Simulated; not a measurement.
# λ, α²F and ρ(T) of BaPdAu in the AlB2 type

Question: is the lattice of BaPdAu in the AlB2 type stable, and if so, what are its coupling constant and resistivity?

Method: DFT LDA, scalar-relativistic, plane waves, PAW; PAW set soft_1.

The structure was built from a prototype and need not be the compound's stable phase.

### Step 1. The starting structure

The structure is hexagonal, space group P-6m2 (No. 187). Conventional cell: a = 4.709 Å, b = 4.709 Å, c = 4.944 Å, α = 90.00°, β = 90.00°, γ = 120.00°. Nearest to Ba lie 6 Au at 3.67 Å and 6 Pd at 3.67 Å. Nearest to Au lie 3 Pd at 2.72 Å and 6 Ba at 3.67 Å. Pd has 3 Au at 2.72 Å and 6 Ba at 3.67 Å nearest. Farther neighbours are not listed.

Structure file:

```cif
data_structure
_symmetry_space_group_name_H-M 'P-6m2'
_symmetry_Int_Tables_number 187
_cell_length_a 4.7089
_cell_length_b 4.7089
_cell_length_c 4.9444
_cell_angle_alpha 90.000
_cell_angle_beta 90.000
_cell_angle_gamma 120.000
_cell_volume 94.95
loop_
_atom_site_label
_atom_site_type_symbol
_atom_site_symmetry_multiplicity
_atom_site_Wyckoff_symbol
_atom_site_fract_x
_atom_site_fract_y
_atom_site_fract_z
_atom_site_occupancy
Ba1 Ba 1 a 0.00000 0.00000 0.00000 1
Au1 Au 1 d 0.33333 0.66667 0.50000 1
Pd1 Pd 1 f 0.66667 0.33333 0.50000 1
```

### Step 2. Rough relaxation

The start is far from rest, so a relaxation with loose thresholds does the first part.

Input file input.yaml:

```yaml
crystal:
  lattice:
    - [4.70893, 0.0, 0.0]
    - [-2.35447, 4.07805, 0.0]
    - [0.0, 0.0, 4.94438]
  atoms:
    - { symbol: Ba, position: [0.0, 0.0, 0.0] }
    - { symbol: Au, position: [0.33333333, 0.66666667, 0.5] }
    - { symbol: Pd, position: [0.66666667, 0.33333333, 0.5] }
kpoints:
  mp_grid: { grid: [6, 6, 4] }
hamiltonian:
  xc: lda
  pseudopotentials: { kind: paw, paw: { folder: soft_1 }, xc_functional: pbe }
scf:
  occupations: { method: gaussian, width: 0.1 }
output:
  forces: true
  stress: true
  eigenvalues: true
relax:
  adjacent_minimum: "off"
  f_tol: 0.05
  max_steps: 80
  cell: { stress_tol: 0.5 }
```

Started as:

```bash
$ dft run input.yaml --threads 4 --pin off --max-ram 12288MiB --backend cpu --events-out ev --progress --plain --runs-dir out
```

Numbers of over 12 decimals in the logs are rounded to 6 here.

The log of the run:

```text
The last accepted step is kept in <dir> (removed where the run ends without a failure and the disk answers)
Engine: dft, aarch64-unknown-linux-gnu
Pseudopotentials: kind: paw
Pseudopotential: Ba, paw, valence charge 10, recommended cutoff 420 eV (normal), soft_1/Ba.paw
Pseudopotential: Au, paw, valence charge 19, recommended cutoff 420 eV (normal), soft_1/Au.paw
Pseudopotential: Pd, paw, valence charge 18, recommended cutoff 420 eV (normal), soft_1/Pd.paw
Functional definition: SPW92
  exchange = slater_x
  correlation = pw_c
Crystal: 3 atoms, lattice volume = 94.948 Å³
Basis set: ecut = 420 eV, 1871 PW (Γ)
Bands: 29, of which v1, the nominal top of the filled ones, is band 24 counted from 1 (23 counted from 0)
Symmetry: 12 space group operations
Space group: P-6m2 (ITA 187), of the structure as read, at distance tolerance 4.6e-5 Å
k-points: 21 of 144 (time reversal used)
Non-local potential: Ba, projectors of the file, l = 0: 3, l = 1: 2, l = 2: 2, l = 3: 2
Non-local potential: Au, projectors of the file, l = 0: 3, l = 1: 2, l = 2: 2, l = 3: 1
Non-local potential: Pd, projectors of the file, l = 0: 2, l = 1: 2, l = 2: 2, l = 3: 1
PAW form: soft (Blöchl's): semilocal exchange-correlation on the pseudo side does not see the compensation charge
PAW frozen core: Ba, regenerated for the run's functional, and the local potential with it (the file was generated under x = pbe(κ = 0.804, μ = 0.219515), c = pbe(β = 0.066725))
PAW frozen core: Au, regenerated for the run's functional, and the local potential with it (the file was generated under x = pbe(κ = 0.804, μ = 0.219515), c = pbe(β = 0.066725))
PAW frozen core: Pd, regenerated for the run's functional, and the local potential with it (the file was generated under x = pbe(κ = 0.804, μ = 0.219515), c = pbe(β = 0.066725))
PAW one-centre angular grid: Ba, 194 points (default); XC on 64 Gauss nodes
PAW one-centre angular grid: Au, 590 points (default); XC on 64 Gauss nodes
PAW one-centre angular grid: Pd, 590 points (default); XC on 64 Gauss nodes
Initial density: superposition of atomic densities (chi_scale 0.1, normalization cell, long waves kept (reshape's long-wave potential 0.00 eV rms))
Initial wavefunctions: pseudopotential atomic-orbital guess
Functional: x = slater, c = lda
SCF iter   1: F=—  HF=-25507.543771 eV  |F-HF|=—  |Δ(HF+E_count)|=         —  Δρ=2.89e-1  dr2=1.76e2  ethr=3.10e-3  ⟨swp⟩=9.5  Hψ=3373  notcnv=0
preconditioner: auto → Kerker (q_TF=auto, 2.427 Å⁻¹)  [metal: Δε(μ)=0.035 eV  Ē_g=6.325 eV  σ=0.100 eV  W_gap=0.19  n_scr=20 (ndim 8)  ℏωp=20.5 eV  f_vac=0.000  D(μ)=4.48/eV (n_scr^D=28)]
SCF iter   2: F=—  HF=-25493.979507 eV  |F-HF|=—  |Δ(HF+E_count)|=    1.36e1  Δρ=8.95e-2  dr2=1.77e1  ethr=3.10e-3  ⟨swp⟩=4.3  Hψ=1637  notcnv=0  defer=8
SCF iter   3: F=—  HF=-25492.112662 eV  |F-HF|=—  |Δ(HF+E_count)|=    1.87e0  Δρ=2.44e-2  dr2=1.26e0  ethr=3.10e-3  ⟨swp⟩=3.0  Hψ=1184  notcnv=0  defer=18
SCF iter   4: F=—  HF=-25491.876866 eV  |F-HF|=—  |Δ(HF+E_count)|=   2.36e-1  Δρ=1.04e-2  dr2=3.51e-1  ethr=2.68e-3  ⟨swp⟩=2.3  Hψ=755  notcnv=0  defer=18
SCF iter   5: F=—  HF=-25491.800632 eV  |F-HF|=—  |Δ(HF+E_count)|=   7.62e-2  Δρ=4.02e-3  dr2=5.62e-2  ethr=7.47e-4  ⟨swp⟩=2.7  Hψ=858  notcnv=0  defer=21
SCF iter   6: F=—  HF=-25491.785208 eV  |F-HF|=—  |Δ(HF+E_count)|=   1.54e-2  Δρ=1.38e-3  dr2=2.60e-3  ethr=1.19e-4  ⟨swp⟩=2.1  Hψ=890  notcnv=0  defer=21
SCF iter   7: F=—  HF=-25491.784854 eV  |F-HF|=—  |Δ(HF+E_count)|=   3.53e-4  Δρ=5.88e-4  dr2=3.82e-4  ethr=5.53e-6  ⟨swp⟩=2.9  Hψ=1066  notcnv=0  defer=21
SCF iter   8: F=—  HF=-25491.784747 eV  |F-HF|=—  |Δ(HF+E_count)|=   1.07e-4  Δρ=2.00e-4  dr2=4.96e-5  ethr=8.12e-7  ⟨swp⟩=2.1  Hψ=903  notcnv=0  defer=21
SCF iter   9: F=—  HF=-25491.784755 eV  |F-HF|=—  |Δ(HF+E_count)|=   8.04e-6  Δρ=5.28e-5  dr2=5.29e-6  ethr=1.06e-7  ⟨swp⟩=2.1  Hψ=894  notcnv=0  defer=21
SCF iter  10: F=—  HF=-25491.784754 eV  |F-HF|=—  |Δ(HF+E_count)|=   1.06e-6  Δρ=1.82e-5  dr2=6.49e-7  ethr=1.13e-8  ⟨swp⟩=2.2  Hψ=914  notcnv=0  defer=21
SCF iter  11: F=-25491.784754 eV  HF=-25491.784754 eV  |F-HF|=4.15e-8  |Δ(HF+E_count)|=   7.51e-8  Δρ=5.79e-6  dr2=8.33e-8  ethr=2.13e-10  ⟨swp⟩=12.4  Hψ=3232  notcnv=0
SCF 1 converged in 11 iterations: F = -25491.784754 eV  dr2 = 8.33e-8
  greatest PAW one-centre occupation: 1.001 electrons in one spin orbital (limit 2), on the Au atom at site 1 (counted from 0), in its partial waves of l = 0
relax step   1: F+E_penalty+E_count = -25491.78475422 eV  Δ(F+E_penalty+E_count) = +0.000e0 eV  max|allowed force component| = 4.780e-17 eV/Å  Δτ_max = 0.0000 Å  P = -8.336 GPa  Ω = 94.948 Å³  (11 SCF iters, dr2 threshold 1.00e-7 eV, accepted)
Crystal: 3 atoms, lattice volume = 84.964 Å³
Basis set: ecut = 420 eV, 1665 PW (Γ)
Initial density: handed on by an earlier stage of this run
Initial wavefunctions: those handed on with the density
iter 1 solved again at ethr=1.89e-3 eV; its pass at ethr=3.10e-3 eV (dr2=8.89e-1 eV) is discarded
SCF iter   1: F=—  HF=-25492.383389 eV  |F-HF|=—  |Δ(HF+E_count)|=         —  Δρ=2.20e-2  dr2=9.03e-1  ethr=1.89e-3  ⟨swp⟩=1.0  Hψ=3389  notcnv=0
preconditioner: auto → Resta (q_TF=auto, 2.472 Å⁻¹)  ε∞=8.9  [insulator: Δε(μ)=0.106 eV  Ē_g=7.703 eV  σ=0.100 eV  W_gap=0.53  n_scr=20 (ndim 8)  ℏωp=21.7 eV  f_vac=0.001  D(μ)=3.06/eV (n_scr^D=20)  ε∞_Penn≈8.9]
SCF iter   2: F=—  HF=-25492.269647 eV  |F-HF|=—  |Δ(HF+E_count)|=   1.14e-1  Δρ=9.34e-3  dr2=2.00e-1  ethr=1.89e-3  ⟨swp⟩=1.8  Hψ=654  notcnv=0
preconditioner: auto → Kerker (q_TF=auto, 2.472 Å⁻¹)  [metal: Δε(μ)=0.023 eV  Ē_g=7.830 eV  σ=0.100 eV  W_gap=0.13  n_scr=20 (ndim 8)  ℏωp=21.7 eV  f_vac=0.003  D(μ)=2.24/eV (n_scr^D=20)]
SCF iter   3: F=—  HF=-25492.233372 eV  |F-HF|=—  |Δ(HF+E_count)|=   3.63e-2  Δρ=2.31e-3  dr2=1.50e-2  ethr=4.26e-4  ⟨swp⟩=2.0  Hψ=778  notcnv=0
SCF iter   4: F=—  HF=-25492.229608 eV  |F-HF|=—  |Δ(HF+E_count)|=   3.76e-3  Δρ=6.54e-4  dr2=5.82e-4  ethr=3.20e-5  ⟨swp⟩=1.9  Hψ=792  notcnv=0
SCF iter   5: F=—  HF=-25492.229472 eV  |F-HF|=—  |Δ(HF+E_count)|=   1.36e-4  Δρ=2.25e-4  dr2=5.21e-5  ethr=1.24e-6  ⟨swp⟩=2.1  Hψ=893  notcnv=0  defer=1
SCF iter   6: F=—  HF=-25492.229459 eV  |F-HF|=—  |Δ(HF+E_count)|=   1.36e-5  Δρ=7.63e-5  dr2=6.88e-6  ethr=1.11e-7  ⟨swp⟩=2.4  Hψ=975  notcnv=0  defer=1
SCF iter   7: F=—  HF=-25492.229458 eV  |F-HF|=—  |Δ(HF+E_count)|=   6.80e-7  Δρ=2.05e-5  dr2=7.82e-7  ethr=1.46e-8  ⟨swp⟩=2.7  Hψ=999  notcnv=0  defer=1
SCF iter   8: F=-25492.229458 eV  HF=-25492.229458 eV  |F-HF|=5.63e-8  |Δ(HF+E_count)|=   1.40e-7  Δρ=6.48e-6  dr2=1.07e-7  ethr=6.38e-10  ⟨swp⟩=7.7  Hψ=2690  notcnv=0
SCF 2 converged in 8 iterations: F = -25492.229458 eV  dr2 = 1.07e-7
relax step   2: F+E_penalty+E_count = -25492.22945771 eV  Δ(F+E_penalty+E_count) = -4.447e-1 eV  max|allowed force component| = 9.560e-17 eV/Å  Δτ_max = 0.0000 Å  P = -4.666 GPa  Ω = 84.964 Å³  energy of the carried Pulay correction = +1.110e-3 eV  (8 SCF iters, dr2 threshold 3.00e-7 eV, accepted)
Crystal: 3 atoms, lattice volume = 78.715 Å³
Basis set: ecut = 420 eV, 1533 PW (Γ)
iter 1 solved again at ethr=6.28e-4 eV; its pass at ethr=3.10e-3 eV (dr2=2.95e-1 eV) is discarded
SCF iter   1: F=—  HF=-25492.465039 eV  |F-HF|=—  |Δ(HF+E_count)|=         —  Δρ=1.33e-2  dr2=2.98e-1  ethr=6.28e-4  ⟨swp⟩=1.0  Hψ=3378  notcnv=0
preconditioner: auto → Kerker (q_TF=auto, 2.504 Å⁻¹)  [metal: Δε(μ)=0.046 eV  Ē_g=8.091 eV  σ=0.100 eV  W_gap=0.24  n_scr=20 (ndim 8)  ℏωp=22.5 eV  f_vac=0.000  D(μ)=1.62/eV (n_scr^D=8)]
SCF iter   2: F=—  HF=-25492.424221 eV  |F-HF|=—  |Δ(HF+E_count)|=   4.08e-2  Δρ=6.42e-3  dr2=8.54e-2  ethr=6.28e-4  ⟨swp⟩=1.2  Hψ=615  notcnv=0
preconditioner: auto → Resta (q_TF=auto, 2.504 Å⁻¹)  ε∞=8.6  [insulator: Δε(μ)=0.131 eV  Ē_g=8.165 eV  σ=0.100 eV  W_gap=0.53  n_scr=20 (ndim 8)  ℏωp=22.5 eV  f_vac=0.000  D(μ)=1.21/eV (n_scr^D=8)  ε∞_Penn≈8.6]
SCF iter   3: F=—  HF=-25492.405411 eV  |F-HF|=—  |Δ(HF+E_count)|=   1.88e-2  Δρ=1.63e-3  dr2=6.74e-3  ethr=1.82e-4  ⟨swp⟩=2.2  Hψ=782  notcnv=0
SCF iter   4: F=—  HF=-25492.403536 eV  |F-HF|=—  |Δ(HF+E_count)|=   1.88e-3  Δρ=5.39e-4  dr2=2.99e-4  ethr=1.43e-5  ⟨swp⟩=2.0  Hψ=811  notcnv=0
SCF iter   5: F=—  HF=-25492.403466 eV  |F-HF|=—  |Δ(HF+E_count)|=   6.97e-5  Δρ=1.95e-4  dr2=3.37e-5  ethr=6.36e-7  ⟨swp⟩=2.4  Hψ=944  notcnv=0
SCF iter   6: F=—  HF=-25492.403460 eV  |F-HF|=—  |Δ(HF+E_count)|=   6.42e-6  Δρ=3.81e-5  dr2=1.35e-6  ethr=7.17e-8  ⟨swp⟩=2.1  Hψ=915  notcnv=0
SCF iter   7: F=-25492.403459 eV  HF=-25492.403459 eV  |F-HF|=3.33e-8  |Δ(HF+E_count)|=   7.14e-8  Δρ=7.08e-6  dr2=7.40e-8  ethr=6.38e-10  ⟨swp⟩=7.6  Hψ=2782  notcnv=0
SCF 3 converged in 7 iterations: F = -25492.403459 eV  dr2 = 7.40e-8
relax step   3: F+E_penalty+E_count = -25492.40345943 eV  Δ(F+E_penalty+E_count) = -1.740e-1 eV  max|allowed force component| = 8.712e-17 eV/Å  Δτ_max = 0.0000 Å  P = -1.164 GPa  Ω = 78.715 Å³  energy of the carried Pulay correction = +1.873e-3 eV  (7 SCF iters, dr2 threshold 3.00e-7 eV, accepted)
[...]
relax step   4: F+E_penalty+E_count = -25492.45404609 eV  Δ(F+E_penalty+E_count) = -5.059e-2 eV  max|allowed force component| = 2.390e-17 eV/Å  Δτ_max = 0.0000 Å  P = +0.278 GPa  Ω = 75.473 Å³  energy of the carried Pulay correction = +2.296e-3 eV  (7 SCF iters, dr2 threshold 3.00e-7 eV, accepted)
Initial wavefunctions: pseudopotential atomic-orbital guess (no wavefunctions were taken with the density)
iter 1 solved again at ethr=1.25e-6 eV; its pass at ethr=3.10e-3 eV (dr2=5.88e-4 eV) is discarded
SCF iter   1: F=—  HF=-25492.451708 eV  |F-HF|=—  |Δ(HF+E_count)|=         —  Δρ=2.15e-4  dr2=4.63e-6  ethr=1.25e-6  ⟨swp⟩=3.3  Hψ=4464  notcnv=0
preconditioner: auto → Resta (q_TF=auto, 2.521 Å⁻¹)  ε∞=8.5  [insulator: Δε(μ)=0.317 eV  Ē_g=8.421 eV  σ=0.100 eV  W_gap=0.65  n_scr=20 (ndim 8)  ℏωp=23.0 eV  f_vac=0.000  D(μ)=1.10/eV (n_scr^D=8)  ε∞_Penn≈8.5]
SCF iter   2: F=—  HF=-25492.451715 eV  |F-HF|=—  |Δ(HF+E_count)|=   6.53e-6  Δρ=1.08e-4  dr2=1.01e-6  ethr=9.86e-9  ⟨swp⟩=2.1  Hψ=1091  notcnv=0
SCF iter   3: F=—  HF=-25492.451716 eV  |F-HF|=—  |Δ(HF+E_count)|=   8.31e-7  Δρ=1.59e-5  dr2=2.90e-8  ethr=2.14e-9  ⟨swp⟩=2.1  Hψ=1087  notcnv=0
iter 4 did not close the SCF: its close was put off for the readings that it lacked (scf_convergence_deferred on its scf_iter line)
SCF iter   4: F=-25492.451716 eV  HF=-25492.451716 eV  |F-HF|=1.21e-9  |Δ(HF+E_count)|=   2.02e-8  Δρ=1.09e-6  dr2=2.01e-9  ethr=6.16e-11  ⟨swp⟩=2.0  Hψ=1104  notcnv=0
iter 5 did not close the SCF: its close was put off for the readings that it lacked (scf_convergence_deferred on its scf_iter line)
SCF iter   5: F=-25492.451716 eV  HF=-25492.451716 eV  |F-HF|=2.47e-10  |Δ(HF+E_count)|=  4.87e-10  Δρ=5.10e-7  dr2=3.97e-10  ethr=4.28e-12  ⟨swp⟩=2.3  Hψ=895  notcnv=0
SCF iter   6: F=-25492.451716 eV  HF=-25492.451716 eV  |F-HF|=2.18e-11  |Δ(HF+E_count)|=  1.02e-10  Δρ=1.59e-7  dr2=2.89e-11  ethr=1.00e-12  ⟨swp⟩=3.0  Hψ=2222  notcnv=0
SCF 5 converged in 6 iterations: F = -25492.451716 eV  dr2 = 2.89e-11
relax step   5: F+E_penalty+E_count = -25492.45171560 eV  Δ(F+E_penalty+E_count) = +2.330e-3 eV  max|allowed force component| = 2.024e-17 eV/Å  Δτ_max = 0.0000 Å  P = +0.285 GPa  Ω = 75.473 Å³  stress off target by 4.80e-1 GPa  SCF on the basis re-selected at this cell (its energy is not comparable with the rows above)  (6 SCF iters)
basis re-selected at this cell: Δ(F+E_penalty+E_count) = +2.330e-3 eV, ΔP = +0.007 GPa vs the last step (what re-selecting the basis moved, of the pressure what is left beyond the Pulay correction that the steps carried, after the strain that the cell walked since its last selection, with what the two solves' SCF thresholds leave and, on support functions, any second-order correction that the steps lacked; it is no measure of the basis error at this ecutwfc). The dense FFT grid was sized anew with the basis: this SCF ran on 32×32×30 points, the steps before it on 32×32×36, so part of this shift can come from that change (see relax.cell in the input reference). [rest of the remark cut]
SCF converged after 6 iterations
Free energy (F): -25492.451716 eV
Harris-Foulkes:  -25492.451716 eV  (|F-HF|=2.18e-11)
Internal energy: -25492.446203 eV  (E = F + TS)
E sigma→0 (E₀):  -25492.448959 eV
Entropy (-TS):   -0.005513 eV (-1.838 meV/atom)
Fermi energy:    12.872587 eV
--- Per-component energies (eV) ---
  E_band       = -611.892323
  E_kinetic    = 1193.352035
  E_local      = -5833.356279  (includes V_loc(G=0)·N_el)
  E_nonlocal   = 576.790233
  E_hartree    = 2448.338998
  E_xc         = -549.928257
  E_vxc        = -566.733542  (∫ρ·V_xc dr)
  E_paw        = -18159.806270  (= ΣΔE_a)
  E_vpaw       = -878.624782  (= ΣTr[D̂ρ^β])
  E_aug_tail   = 0.001682  (compensation charges beyond the density's cutoff)
  E_ewald      = -5169.324344
  E_core_change = 1.486000  (= ΣΔE_core)
  E_smearing   = -0.005513  (= −TS)
  E_closure    = -0.000000  (closes the sum)
  Σ components = -25492.451716   (vs F -25492.451716, Δ=0.00e0)
--- Forces (eV/Å), atoms counted from 1 ---
  atom   1  Ba     0.00000000     0.00000000    -0.00000000
  atom   2  Au     0.00000000    -0.00000000    -0.00000000
  atom   3  Pd    -0.00000000     0.00000000     0.00000000
  max |Σ_I F_I| component: 1.85e-17 eV/Å
--- Stress (GPa, compression-positive) ---
        0.479533       0.000000       0.000000
       -0.000000       0.479533       0.000000
        0.000000       0.000000      -0.105429
  P = ⅓ Tr σ = 0.2845 GPa (2.845 kbar)
--- Band table (eV; the first three rows and the last of 21) ---
  k-point 0: bands = [... 20 lower, 10.7111, 10.9873, 10.9873, 14.7589, 14.7589, 15.3359, 16.8798, 18.0245, ... 1 higher]
  k-point 1: bands = [... 20 lower, 10.9687, 11.1021, 11.1021, 13.9254, 15.5823, 15.5823, 17.0141, 17.9277, ... 1 higher]
  k-point 2: bands = [... 20 lower, 11.1662, 11.1662, 11.4295, 11.5956, 17.2498, 17.2498, 17.4800, 17.4800, ... 1 higher]
  k-point 20: bands = [... 20 lower, 11.3656, 11.3689, 11.5289, 12.2781, 14.1564, 14.5370, 15.2601, 18.6124, ... 1 higher]
--- Relaxed structure (4 steps of the walk, 4 accepted, 1 SCFs on fresh bases) ---
  F+E_penalty+E_count = -25492.45171560 eV   max|allowed force component| = 2.024e-17 eV/Å   (the final SCF, on the basis selected at the relaxed cell)
  cell:  # Å, volume = 75.4727 Å³
    - [4.543722, 2.7854737418960404e-6, 0]
    - [-2.271863, 3.934977, 0]
    - [0, 0, 4.221195]
  atoms:
    - { symbol: Ba, position: [0, 0, 0] }
    - { symbol: Au, position: [0.333333, 0.666667, 0.5] }
    - { symbol: Pd, position: [0.666667, 0.333333, 0.5] }
```

Wall time 9.9 s (4 threads of Arm Neoverse V1, shared host); peak memory 0.47 GiB; 36 s of CPU time.

Step by step:

| step | energy less that of the first step (eV) | largest force component (eV/Å) | pressure (GPa) | volume (Å³) |
| --- | --- | --- | --- | --- |
| 1 | 0.0000 | 0.0000 | -8.34 | 94.95 |
| 2 | -0.4447 | 0.0000 | -4.67 | 84.96 |
| 3 | -0.6187 | 0.0000 | -1.16 | 78.72 |
| 4 | -0.6693 | 0.0000 | 0.28 | 75.47 |
| 5* | -0.6670 | 0.0000 | 0.28 | 75.47 |

Relaxation steps marked * repeat the geometry before them on a plane-wave basis chosen anew for their cell, so energy and pressure can jump there.

The run keeps the 12 symmetry operations that it works with, so distortions that break them were not tested.

| cell as run | before | after | change |
| --- | --- | --- | --- |
| a (Å) | 4.709 | 4.544 | -3.5 % |
| b (Å) | 4.709 | 4.544 | -3.5 % |
| c (Å) | 4.944 | 4.221 | -14.6 % |
| volume (Å³/atom) | 31.65 | 25.16 | -20.5 % |

The relaxed structure:

```xyz
3
Lattice="4.5437 0.0000 0.0000 -2.2719 3.9350 0.0000 0.0000 0.0000 4.2212" Properties=species:S:1:pos:R:3 pbc="T T T"
Ba    0.0000    0.0000    0.0000
Au    0.0000    2.6233    2.1106
Pd    2.2719    1.3117    2.1106
```

This step gave:

- pressure: 0.2845 GPa
- volume per atom: 25.16 Å³/atom
- metallic on mesh: yes
- gap on the k-mesh: 0 eV

The largest force is now zero by symmetry and the largest stress component 0.48 GPa.

### Step 3. Relaxing cell and atoms

Lattice constant and positions set the bands and the force constants, so the cell is relaxed first.

input.yaml, the sections that differ from step 2:

```yaml
crystal:
  lattice:
    - [4.5437221507, 2.7855e-06, 0.0]
    - [-2.2718634877, 3.9349774175, 0.0]
    - [0.0, 0.0, 4.2211952966]
  atoms:
    - { symbol: Ba, position: [0.0, 0.0, 0.0] }
    - { symbol: Au, position: [0.3333333333, 0.6666666667, 0.5] }
    - { symbol: Pd, position: [0.6666666667, 0.3333333333, 0.5] }
kpoints:
  mp_grid: { grid: [9, 9, 8] }
relax:
  adjacent_minimum: "off"
  f_tol: 0.005
  max_steps: 80
  cell: { stress_tol: 0.05 }
# hamiltonian, scf, output: as in step 2
```

The log of the run:

```text
[the first part of the log is left out]
  E_paw        = -18159.793493  (= ΣΔE_a)
  E_vpaw       = -878.605923  (= ΣTr[D̂ρ^β])
  E_aug_tail   = 0.001683  (compensation charges beyond the density's cutoff)
  E_ewald      = -5164.251355
  E_core_change = 1.486000  (= ΣΔE_core)
  E_smearing   = -0.008036  (= −TS)
  E_closure    = -0.000000  (closes the sum)
  Σ components = -25492.424450   (vs F -25492.424450, Δ=0.00e0)
[...]
--- Stress (GPa, compression-positive) ---
       -0.001141       0.000000      -0.000000
        0.000000      -0.001141      -0.000000
       -0.000000      -0.000000      -0.007049
  P = ⅓ Tr σ = -0.0031 GPa (-0.031 kbar)
--- Band table (eV; the first three rows and the last of 60) ---
[...]
--- Relaxed structure (3 steps of the walk, 3 accepted, 1 SCFs on fresh bases) ---
[...]
cell:  # Å, volume = 75.7435 Å³
    - [4.551050, 2.790013392666671e-6, 0.0]
    - [-2.275528, 3.941324, 0.0]
    - [0.0, 0.0, 4.222710]
  atoms:
    - { symbol: Ba, position: [0, 0, 0.0] }
    - { symbol: Au, position: [0.333333, 0.666667, 0.5] }
    - { symbol: Pd, position: [0.666667, 0.333333, 0.5] }
```

Run time: 18 s. Hardware: 4 threads; peak memory 0.51 GiB.

The steps of the relaxation:

| step | energy less that of the first step (eV) | largest force component (eV/Å) | pressure (GPa) | volume (Å³) |
| --- | --- | --- | --- | --- |
| 1 | 0.0000 | 0.0000 | 0.29 | 75.47 |
| 2 | -0.0001 | 0.0000 | -0.16 | 75.90 |
| 3 | -0.0002 | 0.0000 | 0.00 | 75.74 |
| 4 | -0.0003 | 0.0000 | 0.00 | 75.74 |

The log counts 1 steps on a newly chosen plane-wave basis, not all of them marked here; energy and pressure can jump at such steps.

| conventional cell, symmetrised | before | after | change |
| --- | --- | --- | --- |
| a (Å) | 4.544 | 4.551 | +0.2 % |
| b (Å) | 4.544 | 4.551 | +0.2 % |
| c (Å) | 4.221 | 4.223 | +0.0 % |
| volume (Å³/atom) | 25.16 | 25.25 | +0.4 % |

The relaxed structure:

```cif
data_structure
_symmetry_space_group_name_H-M 'P 1'
_symmetry_Int_Tables_number 1
_cell_length_a 4.5511
_cell_length_b 4.5511
_cell_length_c 4.2227
_cell_angle_alpha 90.000
_cell_angle_beta 90.000
_cell_angle_gamma 120.000
_cell_volume 75.74
loop_
_atom_site_label
_atom_site_type_symbol
_atom_site_fract_x
_atom_site_fract_y
_atom_site_fract_z
_atom_site_occupancy
Ba1 Ba 0.00000 0.00000 0.00000 1
Au2 Au 0.33333 0.66667 0.50000 1
Pd3 Pd 0.66667 0.33333 0.50000 1
```

Numbers from this step:

| Property | Result |
| --- | --- |
| pressure | -0.003110 GPa |
| volume per atom | 25.25 Å³/atom |

The largest force is now zero by symmetry and the largest stress component 0.0070 GPa.

(Continued in part 2 of 4.)

[Logs are printed without paths, hosts, clocks, repeated set-up lines and the standing remarks that a program may print on its own settings, such as how far it seeks lower states.]

[Hosts, paths, dates, database ids (printed as entryN), source tags and the programs' standing remarks are cut or masked in the printed files.]
